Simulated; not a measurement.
**The stack of blue phosphorene under 2H-WSSe, shifted by two thirds of the diagonal under a gate**

Aim: charge, voltage and capacitance of the stack of blue phosphorene under 2H-WSSe, shifted by two thirds of the diagonal in a field-effect set-up.

Method: plane-wave DFT, PBEsol-D3(BJ), built-in PAW.

**1. The structure**

The cell holds 5 atoms: 2 P, 1 Se, 1 W and 1 S. Its edges and angles: a = 3.265 Å, b = 3.265 Å, c = 46.995 Å, α = 90.0°, β = 90.0°, γ = 120.0°. Regions: layer 1: blue phosphorene, 2 atoms (2 P); layer 2: 2H-WSSe, 3 atoms (1 Se, 1 W and 1 S). Vacuum lies along c.

**2. Relaxing the slab**

The starting cell is a guess, so the in-plane lattice and the atoms are relaxed first, with the slab cut off from its images along the normal.

Contents of input.yaml:

```yaml
crystal:
  lattice:
    - [3.265, 0.0, 0.0]
    - [-1.6325, 2.8275729434, 0.0]
    - [0.0, 0.0, 46.9948128072]
  atoms:
    - { symbol: P, position: [0.6666666667, 0.3333333333, 0.4149394121] }
    - { symbol: P, position: [0.3333333333, 0.6666666667, 0.4413253029] }
    - { symbol: Se, position: [0.0, 0.0, 0.5083539772] }
    - { symbol: W, position: [0.6666666667, 0.3333333333, 0.5490120801] }
    - { symbol: S, position: [0.0, 0.0, 0.5850605879] }
  periodic: [true, true, false]
kpoints:
  mp_grid: { grid: [12, 12, 1] }
hamiltonian:
  xc: pbesol
  dispersion: d3bj
scf:
  occupations: { method: fermi_dirac, width: 0.05 }
  convergence: { dr2_threshold: 1.0e-09 }
relax:
  f_tol: 0.004
  max_steps: 90
  cell: {}
output:
  write_potential: true
  write_density: true
  volumetric_format: npy
```

Command:

```
$ dft run input.yaml --threads 4 --pin off --max-ram 12288MiB --backend cpu --events-out ev --progress --plain --runs-dir out
```

Numbers of over 12 decimals in the logs are rounded to 6 here.

Log:

```text
Warning: relax.cell: scf.convergence.dr2_threshold = 1e-9 eV is looser than the 1.54409969681e-10 eV advised for a relaxation that steers and ends on the stress (1e-10 eV for each atom of the cell: 5, times the square of relax.cell.stress_2d_tol = 0.05 N/m over 18.0 Å (the atoms' height at the walk's start and 5 Å past either face), 2.779e-2 GPa, over a crystal's default 0.05). What an SCF threshold leaves in a stress goes as its square root, and in the free energy as the threshold itself, and one threshold admits the most on a small cell: [figures from the program's tests cut] Set scf.convergence.dr2_threshold to 1.54409969681e-10 eV or tighter. [rest of the remark cut]
Engine: dft, aarch64-unknown-linux-gnu
Pseudopotentials: kind: paw
Pseudopotential: P, paw, valence charge 5, recommended cutoff 420 eV (normal), P.paw
Pseudopotential: Se, paw, valence charge 16, recommended cutoff 420 eV (normal), Se.paw
Pseudopotential: W, paw, valence charge 14, recommended cutoff 420 eV (normal), W.paw
Pseudopotential: S, paw, valence charge 6, recommended cutoff 420 eV (normal), S.paw
Functional definition: PBEsol
  exchange = pbesol_x
  correlation = pbesol_c
Crystal: 5 atoms, lattice volume = 433.857 Å³
Basis set: ecut = 420 eV, 8665 PW (Γ), exchange–correlation on 48×48×640 points (8 copies of the dense FFT grid, shifted against one another)
Bands: 28, of which v1, the nominal top of the filled ones, is band 23 counted from 1 (22 counted from 0)
Symmetry: 6 space group operations
Space group: P3m1 (ITA 156), of the structure as read, at distance tolerance 7.6e-5 Å
k-points: 19 of 144 (time reversal used)
Non-local potential: P, projectors of the file, l = 0: 2, l = 1: 2, l = 2: 2
Non-local potential: Se, projectors of the file, l = 0: 2, l = 1: 2, l = 2: 3, l = 3: 1
Non-local potential: W, projectors of the file, l = 0: 3, l = 1: 2, l = 2: 2, l = 3: 1
Non-local potential: S, projectors of the file, l = 0: 2, l = 1: 2, l = 2: 2
PAW form: soft (Blöchl's): semilocal exchange-correlation on the pseudo side does not see the compensation charge
PAW frozen core: P, regenerated for the run's functional, and the local potential with it (the file was generated under x = pbe(κ = 0.804, μ = 0.219515), c = pbe(β = 0.066725))
PAW frozen core: Se, regenerated for the run's functional, and the local potential with it (the file was generated under x = pbe(κ = 0.804, μ = 0.219515), c = pbe(β = 0.066725))
PAW frozen core: W, regenerated for the run's functional, and the local potential with it (the file was generated under x = pbe(κ = 0.804, μ = 0.219515), c = pbe(β = 0.066725))
PAW frozen core: S, regenerated for the run's functional, and the local potential with it (the file was generated under x = pbe(κ = 0.804, μ = 0.219515), c = pbe(β = 0.066725))
PAW one-centre angular grid: P, 110 points (default); XC on 64 Gauss nodes
PAW one-centre angular grid: Se, 590 points (default); XC on 64 Gauss nodes
PAW one-centre angular grid: W, 590 points (default); XC on 64 Gauss nodes
PAW one-centre angular grid: S, 110 points (default); XC on 64 Gauss nodes
Initial density: superposition of atomic densities (neutral atoms: chi_scale 0, normalization atom), corrected by the library's trained network
Initial wavefunctions: pseudopotential atomic-orbital guess
Functional: x = pbesol(κ = 0.804, μ = 0.123457), c = pbesol(β = 0.046)
SCF iter   1: F=—  HF=-18048.495638 eV  |F-HF|=—  |Δ(HF+E_count)|=         —  Δρ=2.89e-3  dr2=1.05e-1  ethr=1.77e-3  ⟨swp⟩=14.3  Hψ=3909  notcnv=0
preconditioner: auto → Resta (q_TF=auto, 1.877 Å⁻¹)  ε∞=2.5  [insulator: Δε(μ)=1.067 eV  Ē_g=7.825 eV  σ=0.050 eV  W_gap=1.00  n_scr=28 (ndim 8)  ℏωp=9.4 eV  f_vac=0.746  D(μ)=0.00/eV (n_scr^D=0)  ε∞_Penn≈2.5  vacuum switching on, ρ_ref=4.4e-3 e/Å³]
SCF iter   2: F=—  HF=-18048.493691 eV  |F-HF|=—  |Δ(HF+E_count)|=   1.95e-3  Δρ=2.50e-3  dr2=9.11e-2  ethr=2.28e-4  ⟨swp⟩=4.3  Hψ=1334  notcnv=0  defer=1
SCF iter   3: F=—  HF=-18048.484129 eV  |F-HF|=—  |Δ(HF+E_count)|=   9.56e-3  Δρ=1.12e-3  dr2=9.30e-3  ethr=1.98e-4  ⟨swp⟩=2.9  Hψ=822  notcnv=0  defer=1
SCF iter   4: F=—  HF=-18048.484461 eV  |F-HF|=—  |Δ(HF+E_count)|=   3.32e-4  Δρ=4.69e-4  dr2=4.43e-3  ethr=2.02e-5  ⟨swp⟩=3.5  Hψ=1115  notcnv=0  defer=1
SCF iter   5: F=—  HF=-18048.484359 eV  |F-HF|=—  |Δ(HF+E_count)|=   1.02e-4  Δρ=2.85e-4  dr2=8.61e-4  ethr=9.62e-6  ⟨swp⟩=1.8  Hψ=738  notcnv=0  defer=1
SCF iter   6: F=—  HF=-18048.484404 eV  |F-HF|=—  |Δ(HF+E_count)|=   4.53e-5  Δρ=1.27e-4  dr2=1.26e-4  ethr=1.87e-6  ⟨swp⟩=2.4  Hψ=860  notcnv=0  defer=1
SCF iter   7: F=—  HF=-18048.484426 eV  |F-HF|=—  |Δ(HF+E_count)|=   2.17e-5  Δρ=4.50e-5  dr2=2.56e-5  ethr=2.74e-7  ⟨swp⟩=3.2  Hψ=904  notcnv=0  defer=1
SCF iter   8: F=—  HF=-18048.484427 eV  |F-HF|=—  |Δ(HF+E_count)|=   1.09e-6  Δρ=1.45e-5  dr2=1.92e-6  ethr=5.56e-8  ⟨swp⟩=3.0  Hψ=938  notcnv=0  defer=1
SCF iter   9: F=—  HF=-18048.484366 eV  |F-HF|=—  |Δ(HF+E_count)|=   6.08e-5  Δρ=5.92e-6  dr2=3.29e-7  ethr=4.18e-9  ⟨swp⟩=3.4  Hψ=1158  notcnv=0  defer=1
SCF iter  10: F=—  HF=-18048.484366 eV  |F-HF|=—  |Δ(HF+E_count)|=   1.79e-7  Δρ=2.28e-6  dr2=5.44e-8  ethr=7.14e-10  ⟨swp⟩=3.0  Hψ=1115  notcnv=0  defer=1
SCF iter  11: F=—  HF=-18048.484366 eV  |F-HF|=—  |Δ(HF+E_count)|=   4.50e-8  Δρ=5.97e-7  dr2=3.19e-9  ethr=1.18e-10  ⟨swp⟩=3.4  Hψ=1025  notcnv=0  defer=1
SCF iter  12: F=—  HF=-18048.484366 eV  |F-HF|=—  |Δ(HF+E_count)|=   1.59e-9  Δρ=3.86e-7  dr2=2.52e-9  ethr=2.17e-12  ⟨swp⟩=13.2  Hψ=4471  notcnv=0
SCF iter  13: F=-18048.484366 eV  HF=-18048.484366 eV  |F-HF|=3.64e-12  |Δ(HF+E_count)|=  4.58e-10  Δρ=1.15e-7  dr2=4.46e-10  ethr=2.17e-12  ⟨swp⟩=9.4  Hψ=3812  notcnv=0
SCF 1 converged in 13 iterations: F = -18048.484366 eV  dr2 = 4.46e-10
  greatest PAW one-centre occupation: 1.000 electrons in one spin orbital (limit 2), on the Se atom at site 2 (counted from 0), in its partial waves of l = 2
relax step   1: F+E_penalty+E_count = -18048.48436607 eV  Δ(F+E_penalty+E_count) = +0.000e0 eV  max|allowed force component| = 2.959e0 eV/Å  Δτ_max = 0.0000 Å  P = -11.102 N/m  Ω = 433.857 Å³  fix = [c, alpha, beta]  reactions: c -0.000 N/m  (13 SCF iters, accepted)
Crystal: 5 atoms, lattice volume = 427.897 Å³
Basis set: ecut = 420 eV, 8521 PW (Γ), exchange–correlation on 48×48×640 points (8 copies of the dense FFT grid, shifted against one another)
Initial density: handed on by an earlier stage of this run
Initial wavefunctions: those handed on with the density
iter 1 solved again at ethr=5.54e-4 eV; its pass at ethr=3.10e-3 eV (dr2=2.55e-1 eV) is discarded
[...]
SCF iter   8: F=—  HF=-18049.228557 eV  |F-HF|=—  |Δ(HF+E_count)|=   8.40e-5  Δρ=3.92e-5  dr2=7.43e-6  ethr=5.62e-7  ⟨swp⟩=3.2  Hψ=945  notcnv=0  defer=4
SCF iter   9: F=—  HF=-18049.228564 eV  |F-HF|=—  |Δ(HF+E_count)|=   6.67e-6  Δρ=1.17e-5  dr2=6.73e-7  ethr=1.62e-8  ⟨swp⟩=3.4  Hψ=1249  notcnv=0  defer=4
SCF iter  10: F=—  HF=-18049.228495 eV  |F-HF|=—  |Δ(HF+E_count)|=   6.92e-5  Δρ=2.38e-6  dr2=2.19e-8  ethr=1.46e-9  ⟨swp⟩=3.6  Hψ=1193  notcnv=0  defer=4
SCF iter  11: F=—  HF=-18049.228495 eV  |F-HF|=—  |Δ(HF+E_count)|=   9.61e-9  Δρ=4.70e-7  dr2=1.09e-9  ethr=4.77e-11  ⟨swp⟩=3.6  Hψ=1326  notcnv=0  defer=4
SCF iter  12: F=-18049.228495 eV  HF=-18049.228495 eV  |F-HF|=3.71e-10  |Δ(HF+E_count)|=   1.17e-9  Δρ=2.45e-7  dr2=8.06e-10  ethr=2.17e-12  ⟨swp⟩=13.4  Hψ=4554  notcnv=0
SCF 3 converged in 12 iterations: F = -18049.228495 eV  dr2 = 8.06e-10
relax step   3: F+E_penalty+E_count = -18049.22849467 eV  Δ(F+E_penalty+E_count) = -5.802e-2 eV  max|allowed force component| = 4.800e-1 eV/Å  Δτ_max = 0.1956 Å  P = +1.022 N/m  Ω = 411.919 Å³  energy of the carried Pulay correction = +8.256e-4 eV  fix = [c, alpha, beta]  reactions: c +0.000 N/m  (12 SCF iters, accepted)
[...]
relax step   4: F+E_penalty+E_count = -18049.23767338 eV  Δ(F+E_penalty+E_count) = -9.179e-3 eV  max|allowed force component| = 9.287e-2 eV/Å  Δτ_max = 0.0279 Å  P = -0.285 N/m  Ω = 416.513 Å³  energy of the carried Pulay correction = +6.492e-4 eV  fix = [c, alpha, beta]  reactions: c -0.000 N/m  (10 SCF iters, accepted)
[...]
relax step   5: F+E_penalty+E_count = -18049.23798399 eV  Δ(F+E_penalty+E_count) = -3.106e-4 eV  max|allowed force component| = 1.431e-2 eV/Å  Δτ_max = 0.0198 Å  P = -0.038 N/m  Ω = 415.881 Å³  energy of the carried Pulay correction = +6.733e-4 eV  fix = [c, alpha, beta]  reactions: c -0.000 N/m  (11 SCF iters, accepted)
[...]
relax step   6: F+E_penalty+E_count = -18049.23805716 eV  Δ(F+E_penalty+E_count) = -7.317e-5 eV  max|allowed force component| = 9.994e-3 eV/Å  Δτ_max = 0.0136 Å  P = +0.022 N/m  Ω = 415.769 Å³  energy of the carried Pulay correction = +6.776e-4 eV  fix = [c, alpha, beta]  reactions: c +0.000 N/m  (9 SCF iters, accepted)
[...]
relax step   7: F+E_penalty+E_count = -18049.23806441 eV  Δ(F+E_penalty+E_count) = -7.245e-6 eV  max|allowed force component| = 1.008e-3 eV/Å  Δτ_max = 0.0028 Å  P = +0.001 N/m  Ω = 415.805 Å³  energy of the carried Pulay correction = +6.762e-4 eV  fix = [c, alpha, beta]  reactions: c +0.000 N/m  (7 SCF iters, accepted)
Initial wavefunctions: pseudopotential atomic-orbital guess (no wavefunctions were taken with the density)
iter 1 solved again at ethr=1.09e-7 eV; its pass at ethr=3.10e-3 eV (dr2=5.02e-5 eV) is discarded
SCF iter   1: F=—  HF=-18049.237475 eV  |F-HF|=—  |Δ(HF+E_count)|=         —  Δρ=2.55e-5  dr2=3.53e-7  ethr=1.09e-7  ⟨swp⟩=7.2  Hψ=7231  notcnv=0
SCF iter   2: F=—  HF=-18049.237417 eV  |F-HF|=—  |Δ(HF+E_count)|=   5.85e-5  Δρ=1.29e-5  dr2=9.69e-8  ethr=7.68e-10  ⟨swp⟩=3.7  Hψ=1320  notcnv=0
SCF iter   3: F=—  HF=-18049.237417 eV  |F-HF|=—  |Δ(HF+E_count)|=   1.10e-7  Δρ=2.96e-6  dr2=4.65e-8  ethr=2.11e-10  ⟨swp⟩=2.8  Hψ=1091  notcnv=0
SCF iter   4: F=—  HF=-18049.237417 eV  |F-HF|=—  |Δ(HF+E_count)|=  4.87e-10  Δρ=1.35e-6  dr2=2.45e-8  ethr=1.01e-10  ⟨swp⟩=3.3  Hψ=1064  notcnv=0
SCF iter   5: F=—  HF=-18049.237417 eV  |F-HF|=—  |Δ(HF+E_count)|=   1.26e-9  Δρ=5.90e-7  dr2=2.79e-9  ethr=5.32e-11  ⟨swp⟩=2.2  Hψ=675  notcnv=0
SCF iter   6: F=-18049.237417 eV  HF=-18049.237417 eV  |F-HF|=3.64e-12  |Δ(HF+E_count)|=  3.27e-11  Δρ=2.50e-7  dr2=9.46e-11  ethr=2.17e-12  ⟨swp⟩=15.7  Hψ=4723  notcnv=0
SCF 8 converged in 6 iterations: F = -18049.237417 eV  dr2 = 9.46e-11
relax step   8: F+E_penalty+E_count = -18049.23741694 eV  Δ(F+E_penalty+E_count) = +6.475e-4 eV  max|allowed force component| = 9.656e-4 eV/Å  Δτ_max = 0.0000 Å  P = -0.004 N/m  Ω = 415.805 Å³  fix = [c, alpha, beta]  reactions: c -0.000 N/m  stress off target by 3.61e-3 N/m on what of the cell is left free  SCF on the basis re-selected at this cell (its energy is not comparable with the rows above)  (6 SCF iters)
basis re-selected at this cell: Δ(F+E_penalty+E_count) = +6.475e-4 eV, ΔP = -0.004 N/m vs the last step (what re-selecting the basis moved, of the pressure what is left beyond the Pulay correction that the steps carried, after the strain that the cell walked since its last selection, with what the two solves' SCF thresholds leave and, on support functions, any second-order correction that the steps lacked; it is no m [...]
WARN: The output density's exchange-correlation potential varies sharply where the density is thin. Do not read a vacuum level from v_tot or v_xc, or from such a field of the output density. On a cell that repeats whose density bears no net charge and no dipole along the vacuum's axis use v_es (v_loc + v_h of the components); under efield.dipole_correction with no amplitude use v_es + v_field, which holds any externa [...]
SCF converged after 6 iterations
Free energy (F): -18049.237417 eV
Harris-Foulkes:  -18049.237417 eV  (|F-HF|=3.64e-12)
Internal energy: -18049.237404 eV  (E = F + TS)
E sigma→0 (E₀):  -18049.237411 eV
Entropy (-TS):   -0.000013 eV (-0.003 meV/atom)
Fermi energy:    -5.042274 eV
--- Per-component energies (eV) ---
  E_band       = -1265.651688
  E_kinetic    = 820.249777
  E_local      = -201138.215355  (includes V_loc(G=0)·N_el)
  E_nonlocal   = -491.818626
  E_hartree    = 100010.818446
  E_xc         = -588.133365
  E_vxc        = -547.343042  (∫ρ·V_xc dr)
  E_paw        = -11996.642012  (= ΣΔE_a)
  E_vpaw       = 69.839228  (= ΣTr[D̂ρ^β])
  E_aug_tail   = -0.000655  (compensation charges beyond the density's cutoff)
  E_ewald      = 95334.586069
  E_disp       = -1.466067  (pairwise vdW)
  E_core_change = 1.384384  (= ΣΔE_core)
  E_smearing   = -0.000013  (= −TS)
  E_closure    = 0.000000  (closes the sum)
  Σ components = -18049.237417   (vs F -18049.237417, Δ=0.00e0)
--- Forces (eV/Å), atoms counted from 1 ---
  atom   1  P      0.00000000    -0.00000000     0.00069758
  atom   2  P      0.00000000     0.00000000    -0.00087652
  atom   3  Se     0.00000000     0.00000000    -0.00050412
  atom   4  W      0.00000000    -0.00000000     0.00096520
  atom   5  S      0.00000000     0.00000000    -0.00028404
  max |Σ_I F_I| component: 1.90e-6 eV/Å
--- 2D stress c σ (N/m, compression-positive) ---
       -0.003608       0.000000      -0.000000
        0.000000      -0.003608      -0.000000
       -0.000000      -0.000000      -0.000000
  P = ½ c Tr σ = -0.0036 N/m
--- Band table (eV; the first three rows and the last of 19) ---
  k-point 0: bands = [... 19 lower, -6.4625, -6.3533, -6.3533, -5.4541, -2.4839, -2.4839, -2.3780, -2.3780, ... 1 higher]
  k-point 1: bands = [... 19 lower, -6.9129, -6.6339, -6.2674, -5.5211, -2.7141, -2.6041, -2.5385, -2.4059, ... 1 higher]
  k-point 2: bands = [... 19 lower, -7.2519, -7.1755, -6.2307, -5.8147, -3.3916, -3.1229, -2.6739, -2.6369, ... 1 higher]
  k-point 18: bands = [... 19 lower, -8.3735, -8.2732, -7.9928, -5.5121, -4.5620, -3.6610, -2.5548, -1.5774, ... 1 higher]
  the weakly bound empty levels are not read free of the cell's end (no_gap_told)
--- Relaxed structure (7 steps of the walk, 7 accepted, 1 SCFs on fresh bases) ---
  F+E_penalty+E_count = -18049.23741694 eV   max|allowed force component| = 9.656e-4 eV/Å   (the final SCF, on the basis selected at the relaxed cell)
  cell:  # Å, volume = 415.8051 Å³
    - [3.196352, 0, 0]
    - [-1.598176, 2.768122, 0]
    - [0, 0, 46.9948128072]
  atoms:
    - { symbol: P, position: [0.666667, 0.333333, 0.418898] }
    - { symbol: P, position: [0.333333, 0.666667, 0.445518] }
    - { symbol: Se, position: [-2.08290421611914e-17, -1.3987054890289746e-17, 0.509681] }
    - { symbol: W, position: [0.666667, 0.333333, 0.545964] }
    - { symbol: S, position: [-3.752813092281996e-17, -1.87582231078979e-17, 0.578630] }
```

Wall time 53 s (4 threads of Arm Neoverse V2, shared host); peak memory 0.83 GiB.

Step by step:

| step | energy less that of the first step (eV) | largest force component (eV/Å) | volume (Å³) |
| --- | --- | --- | --- |
| 1 | 0.0000 | 2.9592 | 433.86 |
| 2 | -0.6861 | 0.7022 | 427.90 |
| 3 | -0.7441 | 0.4800 | 411.92 |
| 4 | -0.7533 | 0.0929 | 416.51 |
| 5 | -0.7536 | 0.0143 | 415.88 |
| 6 | -0.7537 | 0.0100 | 415.77 |
| 7 | -0.7537 | 0.0010 | 415.81 |
| 8* | -0.7531 | 0.0010 | 415.81 |

Relaxation steps marked * repeat the geometry before them on a plane-wave basis chosen anew for their cell, so energy and pressure can jump there.

Forces are held to the 6 operations that the run works with; a distortion that breaks them can't arise in this run.

| cell as run | before | after | change |
| --- | --- | --- | --- |
| a (Å) | 3.265 | 3.196 | -2.1 % |
| b (Å) | 3.265 | 3.196 | -2.1 % |

The atoms that moved most (Å, along periodic axes as changes of fractional coordinates times the final cell, across vacuum about the mean position):

| atom | dx | dy | dz | length |
| --- | --- | --- | --- | --- |
| S5 | 0.000 | 0.000 | -0.302 | 0.302 |
| P2 | 0.000 | 0.000 | 0.197 | 0.197 |
| P1 | 0.000 | 0.000 | 0.186 | 0.186 |
| W4 | 0.000 | 0.000 | -0.143 | 0.143 |
| Se3 | 0.000 | 0.000 | 0.062 | 0.062 |

The lattice constant a goes from 3.265 to 3.196 Å.

(Part 1 of 3 ends here.)

[Logs are printed without paths, hosts, clocks, repeated set-up lines and the standing remarks that a program may print on its own settings, such as how far it seeks lower states.]

[Hosts, paths, dates, database ids (printed as entryN), source tags and the programs' standing remarks are cut or masked in the printed files.]

[Maps of the electrostatic potential energy from the program leave out the sawtooth potential of an applied field or a dipole correction, so their vacuum need not be flat; planar profiles and work functions include it.]
